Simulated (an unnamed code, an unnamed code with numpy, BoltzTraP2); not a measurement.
## LiCuBr2 (invented, CuAu-ordered zincblende type): hole mobility, acoustic against temperature, fitted and tested on a withheld row

System: LiCuBr2 (invented, CuAu-ordered zincblende type), 1 Li, 1 Cu and 2 Br in the cell, space group P-4m2. Cell as run: a = 4.035, b = 4.035, c = 5.645 Å, angles 90.0, 90.0, 90.0°, 4 atoms. From the study “What limits the mobility in LiCuBr2 (invented, CuAu-ordered zincblende type)”.

Method: DFT PBEsol, scalar-relativistic, plane waves, PAW (unnamed code). Settings shared by all rows: cutoff 420 eV. The relaxation-time mobilities include in-scattering, computed again from the inputs after a first pass without it. The continuum model cannot tell whether a carrier traps itself on a few atoms, as holes do in many halides and oxides. Two models stand side by side: the polaron model dresses the carrier and counts polar modes alone, while the relaxation-time model keeps the bare mass and adds acoustic and impurity scattering, so their mobilities need not agree. Hellwarth's formula also reads low where kT is well under the phonon energy, by about 3kT/2ħω. These are closed-form models on parabolic, isotropic bands, good for trends.

Models at n = N_ionised = 1e16 cm^-3; no intervalley or optical deformation scattering.

Computed values, one withheld:

| temperature (K) | hole mobility, acoustic (cm²/Vs) |
| --- | --- |
| 100 | 478.0 |
| 150 | 260.0 |
| 200 | 169.0 |
| 300 | 91.9 |
| 400 | 59.7 |
| 500 | 42.7 |
| 700 | ? |

Fit the rows given and predict the hole mobility, acoustic at temperature = 700 K.

**Law.** Phonon-limited mobilities often follow a power of the temperature over a limited range, a straight line of ln μ against ln T. Only rows from 200 K up are used. In symbols, ln μ = c0 + c1 ln T, with hole mobility, acoustic in cm²/Vs.

**Fit.** Least squares on 4 rows: the means are 5.80205 for ln T and 4.37352 for ln μ; the sums about the means are Sxx = 0.469506 and Sxy = -0.704833. So c1 = Sxy/Sxx = -1.5012 and c0 = 4.37352 − c1 × 5.80205 = 13.084.

| temperature (K) | ln T | ln μ | computed | fit | computed − fit |
| --- | --- | --- | --- | --- | --- |
| 200 | 5.2983 | 5.1299 | 169.0 | 169.05 | -0.05 |
| 300 | 5.7038 | 4.5207 | 91.9 | 91.97 | -0.07 |
| 400 | 5.9915 | 4.0893 | 59.7 | 59.71 | -0.01 |
| 500 | 6.2146 | 3.7542 | 42.7 | 42.72 | -0.02 |

The exponent is c1 = -1.5, so μ goes as T^-1.5 over this range. This recovers the T^(−3/2) law that the deformation-potential formula has built in.

**Prediction.** At temperature = 700 K, ln T = 6.5511, the fit gives ln μ = 3.2495, so the law predicts 25.78 cm²/Vs. The computed value is 25.8 cm²/Vs, within one unit of its last digit of the prediction. The row lies beyond the fitted rows, so this is an extrapolation.

Wall times in the study that this comes from, which may hold more runs than are used here (PBEsol, LiCuBr2, 4 atoms), all on 2 threads of Arm Neoverse N1, shared host:

| program | run | k-mesh | cutoff | dense mesh | runs | wall time |
| --- | --- | --- | --- | --- | --- | --- |
| unnamed code | SCF | 4×4×4 | 420 eV | – | 1 | 3.9 s |
| unnamed code | cell relaxation | 8×8×6 | 420 eV | – | 3 | 26 to 73 s each |
| unnamed code | SCF, dense-mesh levels and bands, from a saved state | 8×8×6 | 420 eV | 14×14×10 | 1 | 53 s |
| unnamed code | SCF and states at listed k-points, from a saved state | 8×8×6 | 420 eV | – | 1 | 29 s |
| BoltzTraP2 | BoltzTraP2 interpolation and integration | – | – | 14×14×10 | 1 | 7 s |
| unnamed code | relaxation of atoms and states at listed k-points | 6×6×4 | 420 eV | – | 6 | 20 to 49 s each |
| unnamed code | relaxation of atoms | 6×6×4 | 420 eV | – | 1 | 39 s |
| unnamed code | DFPT phonons | 8×8×6 | 420 eV | – | 1 | 6.8 min |

[Hosts, paths, dates, database ids (printed as entryN), source tags and the programs' standing remarks are cut or masked in the printed files.]
